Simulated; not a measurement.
**Changed inputs in constrained RPA: SrMoO3 (Pm-3m)**

What does U in SrMoO3 (Pm-3m) depend on besides the window?

Calculated with an electronic-structure code; constrained RPA on LDA, plane waves, PAW.

## (1) The starting structure

Symmetry: Pm-3m, No. 221, cubic system. Conventional cell: a = 3.976 Å, b = 3.976 Å, c = 3.976 Å, α = 90.00°, β = 90.00°, γ = 90.00°. Nearest to Sr lie 12 O at 2.81 Å. Mo has 6 O at 1.99 Å nearest. Nearest to O lie 2 Mo at 1.99 Å and 4 Sr at 2.81 Å. Farther neighbours and most contacts between anions are not listed.

 The program's search for lower electronic states was switched off, so nothing shows that the state found is the lowest. The default PAW set here is soft_2. Its files were made with PBE.

## (2) Base: Mo t2g, bands v1 to c2, 6×6×6 mesh, medium accuracy

Constrained RPA screens the interaction with every transition except those inside the target bands, which a later many-body model would treat itself.

Contents of input.yaml:

```yaml
crystal:
  lattice:
    - [0.0, -3.976, 0.0]
    - [0.0, 0.0, 3.976]
    - [-3.976, 0.0, 0.0]
  atoms:
    - { symbol: Sr, position: [0.0, 0.0, 0.0] }
    - { symbol: Mo, position: [0.5, 0.5, 0.5] }
    - { symbol: O, position: [0.5, 0.5, 0.0] }
    - { symbol: O, position: [0.5, 0.0, 0.5] }
    - { symbol: O, position: [0.0, 0.5, 0.5] }
kpoints:
  mp_grid: { grid: [6, 6, 6] }
hamiltonian:
  xc: lda
scf:
  occupations: { method: gaussian, width: 0.08 }
  n_extra_bands: 19
  max_iter: 150
  lower_state_search: "off"
output:
  crpa:
    kmesh: [6, 6, 6]
    target_bands: [v1, c2]
    projections: [{ species: Mo, l: d, shell: 4, orbitals: [dxz, dyz, dxy] }]
  local_orbitals:
    kmesh: [6, 6, 6]
    orbitals: [{ species: Mo, l: d, shell: 4, orbitals: [dxz, dyz, dxy] }]
    window: { bands: [v1, c2] }
    seedname: lo
```

On the command line:

```
$ dft run input.yaml --threads 16 --pin off --max-ram 27648MiB --backend cpu --events-out ev --progress --plain --runs-dir out
```

Numbers of over 12 decimals in the logs are rounded to 6 here.

What it wrote:

```text
scf.n_extra_bands = 19 over 21 filled bands (N_el = 42.0): the run solves 40 bands
Engine: dft, aarch64-unknown-linux-gnu
Pseudopotentials: kind: paw
Pseudopotential: Sr, paw, valence charge 10, recommended cutoff 420 eV (normal), Sr.paw
Pseudopotential: Mo, paw, valence charge 14, recommended cutoff 420 eV (normal), Mo.paw
Pseudopotential: O, paw, valence charge 6, recommended cutoff 420 eV (normal), O.paw
Functional definition: SPW92
  exchange = slater_x
  correlation = pw_c
Crystal: 5 atoms, lattice volume = 62.855 Å³
Basis set: ecut = 420 eV, 1237 PW (Γ)
Bands: 40, of which v1, the nominal top of the filled ones, is band 21 counted from 1 (20 counted from 0)
Symmetry: 48 space group operations
Space group: Pm-3m (ITA 221), of the structure as read, at distance tolerance 4.0e-5 Å
k-points: 20 of 216
Non-local potential: Sr, projectors of the file, l = 0: 3, l = 1: 2, l = 2: 2
Non-local potential: Mo, projectors of the file, l = 0: 3, l = 1: 2, l = 2: 2, l = 3: 1
Non-local potential: O, projectors of the file, l = 0: 2, l = 1: 2, l = 2: 1
PAW form: soft (Blöchl's): semilocal exchange-correlation on the pseudo side does not see the compensation charge
PAW frozen core: Sr, regenerated for the run's functional, and the local potential with it (the file was generated under x = pbe(κ = 0.804, μ = 0.219515), c = pbe(β = 0.066725))
PAW frozen core: Mo, regenerated for the run's functional, and the local potential with it (the file was generated under x = pbe(κ = 0.804, μ = 0.219515), c = pbe(β = 0.066725))
PAW frozen core: O, regenerated for the run's functional, and the local potential with it (the file was generated under x = pbe(κ = 0.804, μ = 0.219515), c = pbe(β = 0.066725))
PAW one-centre angular grid: Sr, 110 points (default); XC on 64 Gauss nodes
PAW one-centre angular grid: Mo, 590 points (default); XC on 64 Gauss nodes
PAW one-centre angular grid: O, 110 points (default); XC on 64 Gauss nodes
Initial density: superposition of atomic densities (neutral atoms: chi_scale 0, normalization atom), corrected by the library's trained network
Initial wavefunctions: pseudopotential atomic-orbital guess
Functional: x = slater, c = lda
SCF iter   1: F=—  HF=-9958.131426 eV  |F-HF|=—  |Δ(HF+E_count)|=         —  Δρ=1.54e-2  dr2=1.28e-1  ethr=1.77e-3  ⟨swp⟩=8.0  Hψ=4170  notcnv=0  defer=144
preconditioner: auto → Kerker (q_TF=auto, 2.551 Å⁻¹)  [metal: Δε(μ)=0.043 eV  Ē_g=18.705 eV  σ=0.080 eV  W_gap=0.28  n_scr=18 (ndim 8)  ℏωp=26.5 eV  f_vac=0.002  D(μ)=5.29/eV (n_scr^D=80)]
SCF iter   2: F=—  HF=-9958.108361 eV  |F-HF|=—  |Δ(HF+E_count)|=   2.31e-2  Δρ=8.16e-3  dr2=4.24e-2  ethr=3.05e-4  ⟨swp⟩=1.6  Hψ=985  notcnv=0  defer=185
[...]
SCF 1 converged in 7 iterations: F = -9958.097106 eV  dr2 = 1.48e-8
[...]
NSCF: frozen V_eff on 23 k-points
NSCF: frozen V_eff on 20 k-points
[...]
cRPA screening: q 1/216
cRPA screening: q 2/216
cRPA screening: q 8/216 (q-point 3)
cRPA screening: q 14/216 (q-point 4)
cRPA screening: q 17/216 (q-point 8)
cRPA screening: q 29/216 (q-point 9)
cRPA screening: q 53/216 (q-point 10)
cRPA screening: q 65/216 (q-point 15)
cRPA screening: q 77/216 (q-point 16)
cRPA screening: q 89/216 (q-point 22)
[...]
cRPA screening: q 190/216 (q-point 87)
cRPA screening: q 198/216 (q-point 88)
cRPA screening: q 210/216 (q-point 94)
cRPA screening: q 216/216 (q-point 130)
SCF converged after 7 iterations
Free energy (F): -9958.097106 eV
Harris-Foulkes:  -9958.097106 eV  (|F-HF|=4.20e-9)
Internal energy: -9958.081959 eV  (E = F + TS)
E sigma→0 (E₀):  -9958.089532 eV
Entropy (-TS):   -0.015147 eV (-3.029 meV/atom)
Fermi energy:    13.628875 eV
--- Per-component energies (eV) ---
  E_band       = -183.557703
  E_kinetic    = 1209.306441
  E_local      = -2663.775447  (includes V_loc(G=0)·N_el)
  E_nonlocal   = 501.838875
  E_hartree    = 869.859480
  E_xc         = -571.912088
  E_vxc        = -670.727303  (∫ρ·V_xc dr)
  E_paw        = -6127.031087  (= ΣΔE_a)
  E_vpaw       = -299.925383  (= ΣTr[D̂ρ^β])
  E_aug_tail   = 0.007559  (compensation charges beyond the density's cutoff)
  E_ewald      = -3177.433408
  E_core_change = 1.057716  (= ΣΔE_core)
  E_smearing   = -0.015147  (= −TS)
  E_closure    = -0.000000  (closes the sum)
  Σ components = -9958.097106   (vs F -9958.097106, Δ=0.00e0)
--- Band table (eV; the first three rows and the last of 20) ---
  k-point 0: bands = [... 17 lower, 9.5897, 9.5897, 9.5897, 11.4880, 11.4880, 11.4880, 15.2609, 15.2609, ... 15 higher]
  k-point 1: bands = [... 17 lower, 8.7946, 9.4552, 9.4552, 11.5363, 12.2876, 12.2876, 15.2663, 15.8603, ... 15 higher]
  k-point 2: bands = [... 17 lower, 8.3741, 9.3439, 9.3439, 11.6373, 13.5665, 13.5665, 15.2732, 16.7441, ... 15 higher]
  k-point 19: bands = [... 17 lower, 10.1050, 10.1050, 10.1050, 15.2626, 15.2626, 15.2626, 16.8677, 16.8677, ... 15 higher]
--- cRPA (band scheme, projected local orbitals): target bands 21..23 (1-based), 3 Wannier function(s), 6×6×6 mesh, 46 bands' worth read of 51 solved, ecut_chi 136.0 eV, v(q+G=0) probe_charge, pair densities all_electron ---
  bands read: the sum over 46 bands ends inside a degenerate multiplet in 10 slots, whose members it reads at an even weight; the widest, k=0: bands 45 to 47 (counted from 1) at 2/3 each
  χ-basis size per q: N_G = 208..251
  window electrons = 2.0000, filled by tetrahedron_uncorrected; constrained ε̄⁻¹(q = 0, 0) head = 0.206918; min gauge Gram eig = 0.5937
  Kanamori averages over each shell's own Wannier functions (sites counted from 0, functions from 1):
    Site 1, 4D, 3 of 5 d orbitals (Wannier functions 1, 2, 3; wannier90's mr 2, 3, 5):
      screened: U = 3.0082 eV, U' = 2.4036 eV, J = 0.2897 eV
      screened, to within: U = 3.7e-3 eV, U' = 3.7e-3 eV, J = 4.4e-4 eV
      bare: V = 11.5539 eV, V' = 10.6537 eV, J = 0.4033 eV
  Hermiticity witness max|P − P†| over intra, direct and exchange elements: 7.11e-15 eV (screened), 2.60e-20 eV (bare)
  Reality witness max|Im| over intra, direct and exchange elements: 7.53e-19 eV (screened), 2.92e-19 eV (bare)
```

It took 67 s on 16 threads of Arm Neoverse N1, shared host; peak memory 0.99 GiB.

The column dr2 measures how far the density is from self-consistency, as an energy; F and HF (Harris–Foulkes) agree once it is small.

This step gave:

```
U                                                 : 3.008 eV
U prime (inter-orbital)                           : 2.404 eV
J                                                 : 0.2897 eV
bare V                                            : 11.55 eV
bare J                                            : 0.4033 eV
stated bound on U                                 : 0.003608 eV
U over bare V                                     : 0.2604
electrons in the window                           : 2.000
head of the constrained inverse dielectric matrix : 0.2069
least eigenvalue of the projection's overlap      : 0.5937
target functions                                  : 3
bands in the sums                                 : 46
r.m.s. miss of the model bands                    : 0.003815 eV
width of the target bands                         : 3.775 eV
weight of the projected orbitals in the window    : 0.7203
```

On the Mo t2g shell, screening brings the on-site interaction from 11.6 eV down to U = 3.01 eV.

## (3) Changed: 4×4×4 mesh

input.yaml, the sections that differ from step 2:

```yaml
output:
  crpa:
    kmesh: [4, 4, 4]
    target_bands: [v1, c2]
    projections: [{ species: Mo, l: d, shell: 4, orbitals: [dxz, dyz, dxy] }]
# crystal, kpoints, hamiltonian, scf: as in step 2
```

What it wrote:

```text
[...]
Crystal: 5 atoms, lattice volume = 62.855 Å³
Basis set: ecut = 420 eV, 1237 PW (Γ)
Bands: 40, of which v1, the nominal top of the filled ones, is band 21 counted from 1 (20 counted from 0)
Symmetry: 48 space group operations
[...]
k-points: 20 of 216
[...]
SCF iter   1: F=—  HF=-9958.131426 eV  |F-HF|=—  |Δ(HF+E_count)|=         —  Δρ=1.54e-2  dr2=1.28e-1  ethr=1.77e-3  ⟨swp⟩=8.0  Hψ=4170  notcnv=0  defer=144
[...]
SCF iter   7: F=-9958.097106 eV  HF=-9958.097106 eV  |F-HF|=4.20e-9  |Δ(HF+E_count)|=   2.95e-7  Δρ=5.88e-6  dr2=1.48e-8  ethr=2.38e-10  ⟨swp⟩=10.2  Hψ=4412  notcnv=0
SCF 1 converged in 7 iterations: F = -9958.097106 eV  dr2 = 1.48e-8
[...]
NSCF: frozen V_eff on 10 k-points
[...]
cRPA screening: q 1/64
cRPA screening: q 2/64
cRPA screening: q 8/64 (q-point 3)
cRPA screening: q 11/64 (q-point 6)
cRPA screening: q 23/64 (q-point 7)
cRPA screening: q 35/64 (q-point 11)
cRPA screening: q 38/64 (q-point 22)
cRPA screening: q 46/64 (q-point 23)
cRPA screening: q 58/64 (q-point 27)
cRPA screening: q 64/64 (q-point 43)
SCF converged after 7 iterations
Free energy (F): -9958.097106 eV
[...]
Internal energy: -9958.081959 eV  (E = F + TS)
E sigma→0 (E₀):  -9958.089532 eV
Entropy (-TS):   -0.015147 eV (-3.029 meV/atom)
Fermi energy:    13.628875 eV
[...]
--- Band table (eV; the first three rows and the last of 20) ---
  k-point 0: bands = [... 17 lower, 9.5897, 9.5897, 9.5897, 11.4880, 11.4880, 11.4880, 15.2609, 15.2609, ... 15 higher]
  k-point 1: bands = [... 17 lower, 8.7946, 9.4552, 9.4552, 11.5363, 12.2876, 12.2876, 15.2663, 15.8603, ... 15 higher]
  k-point 2: bands = [... 17 lower, 8.3741, 9.3439, 9.3439, 11.6373, 13.5665, 13.5665, 15.2732, 16.7441, ... 15 higher]
  k-point 19: bands = [... 17 lower, 10.1050, 10.1050, 10.1050, 15.2626, 15.2626, 15.2626, 16.8677, 16.8677, ... 15 higher]
[...]
χ-basis size per q: N_G = 208..251
[...]
Site 1, 4D, 3 of 5 d orbitals (Wannier functions 1, 2, 3; wannier90's mr 2, 3, 5):
      screened: U = 2.9794 eV, U' = 2.3720 eV, J = 0.2910 eV
      screened, to within: U = 3.6e-3 eV, U' = 3.6e-3 eV, J = 4.5e-4 eV
      bare: V = 11.6230 eV, V' = 10.7189 eV, J = 0.4053 eV
[...]
```

It took 14 s on 16 threads; peak memory 0.79 GiB; 2.9 min of CPU time.

This step gave:

```
U                                                 : 2.979 eV
U prime (inter-orbital)                           : 2.372 eV
J                                                 : 0.2910 eV
bare V                                            : 11.62 eV
bare J                                            : 0.4053 eV
stated bound on U                                 : 0.003562 eV
U over bare V                                     : 0.2563
electrons in the window                           : 2.000
head of the constrained inverse dielectric matrix : 0.1934
least eigenvalue of the projection's overlap      : 0.5937
target functions                                  : 3
bands in the sums                                 : 46
width of the target bands                         : 3.775 eV
weight of the projected orbitals in the window    : 0.7203
```

On the Mo t2g shell, screening brings the on-site interaction from 11.6 eV down to U = 2.98 eV.

## (4) Changed: 8×8×8 mesh

input.yaml, as its differences from that of step 3:

```diff
@@ -22,3 +22,3 @@
   crpa:
-    kmesh: [4, 4, 4]
+    kmesh: [8, 8, 8]
     target_bands: [v1, c2]
```

What it wrote:

```text
[...]
Crystal: 5 atoms, lattice volume = 62.855 Å³
Basis set: ecut = 420 eV, 1237 PW (Γ)
Bands: 40, of which v1, the nominal top of the filled ones, is band 21 counted from 1 (20 counted from 0)
Symmetry: 48 space group operations
[...]
k-points: 20 of 216
[...]
k-point 19: bands = [... 17 lower, 10.1050, 10.1050, 10.1050, 15.2626, 15.2626, 15.2626, 16.8677, 16.8677, ... 15 higher]
[...]
χ-basis size per q: N_G = 208..251
[...]
Site 1, 4D, 3 of 5 d orbitals (Wannier functions 1, 2, 3; wannier90's mr 2, 3, 5):
      screened: U = 3.0141 eV, U' = 2.4096 eV, J = 0.2897 eV
      screened, to within: U = 3.7e-3 eV, U' = 3.7e-3 eV, J = 4.4e-4 eV
      bare: V = 11.5431 eV, V' = 10.6433 eV, J = 0.4031 eV
[...]
[key lines of the parts left out:]
SCF converged after 7 iterations
Free energy (F): -9958.097106 eV
Fermi energy:    13.628875 eV
```

The job ended after 4.6 min (16 threads; peak memory 1.4 GiB).

This step gave:

| Item | Value |
| --- | --- |
| U | 3.014 eV |
| U prime (inter-orbital) | 2.410 eV |
| J | 0.2897 eV |
| bare V | 11.54 eV |
| bare J | 0.4031 eV |
| stated bound on U | 0.003621 eV |
| U over bare V | 0.2611 |
| electrons in the window | 2.000 |
| head of the constrained inverse dielectric matrix | 0.2084 |
| least eigenvalue of the projection's overlap | 0.5937 |
| target functions | 3 |
| bands in the sums | 46 |
| width of the target bands | 3.775 eV |
| weight of the projected orbitals in the window | 0.7203 |

On the Mo t2g shell, screening brings the on-site interaction from 11.5 eV down to U = 3.01 eV.

## (5) Changed: sums over states on smooth products

input.yaml, as its differences from that of step 4:

```diff
@@ -22,4 +22,8 @@
   crpa:
-    kmesh: [8, 8, 8]
+    kmesh: [6, 6, 6]
     target_bands: [v1, c2]
     projections: [{ species: Mo, l: d, shell: 4, orbitals: [dxz, dyz, dxy] }]
+    accuracy: sum_over_states
+    pair_densities: pseudo
+    n_empty_bands: 42
+    ecut_chi: 136
```

What it wrote:

```text
[...]
Crystal: 5 atoms, lattice volume = 62.855 Å³
Basis set: ecut = 420 eV, 1237 PW (Γ)
Bands: 40, of which v1, the nominal top of the filled ones, is band 21 counted from 1 (20 counted from 0)
Symmetry: 48 space group operations
[...]
k-points: 20 of 216
[...]
χ-basis size per q: N_G = 208..251
[...]
U and J over all bands: no bound (output.crpa.accuracy: sum_over_states); those below are of the sums over the bands read on the sphere of ecut_chi alone
[...]
Site 1, 4D, 3 of 5 d orbitals (Wannier functions 1, 2, 3; wannier90's mr 2, 3, 5):
      screened: U = 3.1192 eV, U' = 2.4182 eV, J = 0.3350 eV
      bare: V = 11.5539 eV, V' = 10.6537 eV, J = 0.4033 eV
[...]
[key lines of the parts left out:]
SCF converged after 7 iterations
Free energy (F): -9958.097106 eV
Fermi energy:    13.628875 eV
```

Run time: 13 s. Hardware: 16 threads; peak memory 0.76 GiB.

This variant gives U = 3.12 eV against 3.01 eV. It is a finite sum over empty states with no bound on its error and stays out of the table below.

## (6) Changed: accuracy low

input.yaml, as its differences from that of step 5:

```diff
@@ -25,5 +25,2 @@
     projections: [{ species: Mo, l: d, shell: 4, orbitals: [dxz, dyz, dxy] }]
-    accuracy: sum_over_states
-    pair_densities: pseudo
-    n_empty_bands: 42
-    ecut_chi: 136
+    accuracy: low
```

What it wrote:

```text
[...]
Crystal: 5 atoms, lattice volume = 62.855 Å³
Basis set: ecut = 420 eV, 1237 PW (Γ)
Bands: 40, of which v1, the nominal top of the filled ones, is band 21 counted from 1 (20 counted from 0)
Symmetry: 48 space group operations
[...]
k-points: 20 of 216
[...]
k-point 19: bands = [... 17 lower, 10.1050, 10.1050, 10.1050, 15.2626, 15.2626, 15.2626, 16.8677, 16.8677, ... 15 higher]
[...]
χ-basis size per q: N_G = 208..251
[...]
Site 1, 4D, 3 of 5 d orbitals (Wannier functions 1, 2, 3; wannier90's mr 2, 3, 5):
      screened: U = 2.9986 eV, U' = 2.3961 eV, J = 0.2887 eV
      screened, to within: U = 4.7e-2 eV, U' = 4.7e-2 eV, J = 5.3e-3 eV
      bare: V = 11.5539 eV, V' = 10.6537 eV, J = 0.4033 eV
[...]
[key lines of the parts left out:]
SCF converged after 7 iterations
Free energy (F): -9958.097106 eV
Fermi energy:    13.628875 eV
```

Run time: 35 s. Hardware: 16 threads; peak memory 0.94 GiB; 7.6 min of CPU time.

Numbers from this step:

- U: 2.999 eV
- U prime (inter-orbital): 2.396 eV
- J: 0.2887 eV
- bare V: 11.55 eV
- bare J: 0.4033 eV
- stated bound on U: 0.04676 eV
- U over bare V: 0.2595
- electrons in the window: 2.000
- head of the constrained inverse dielectric matrix: 0.2068
- least eigenvalue of the projection's overlap: 0.5937
- target functions: 3
- bands in the sums: 46
- width of the target bands: 3.775 eV
- weight of the projected orbitals in the window: 0.7203

On the Mo t2g shell, screening brings the on-site interaction from 11.6 eV down to U = 3.00 eV.

(Continued in part 2 of 2.)

[Paths, hosts, dates, memory and timing lines, banners, echoed tables and standing remarks are left out of the program output.]

[Logs are printed without paths, hosts, clocks, repeated set-up lines and the standing remarks that a program may print on its own settings, such as how far it seeks lower states.]

[Runs of the session that timed out or met a known fault of the program may be left out.]

[Hosts, paths, dates, database ids (printed as entryN), source tags and the programs' standing remarks are cut or masked in the printed files.]
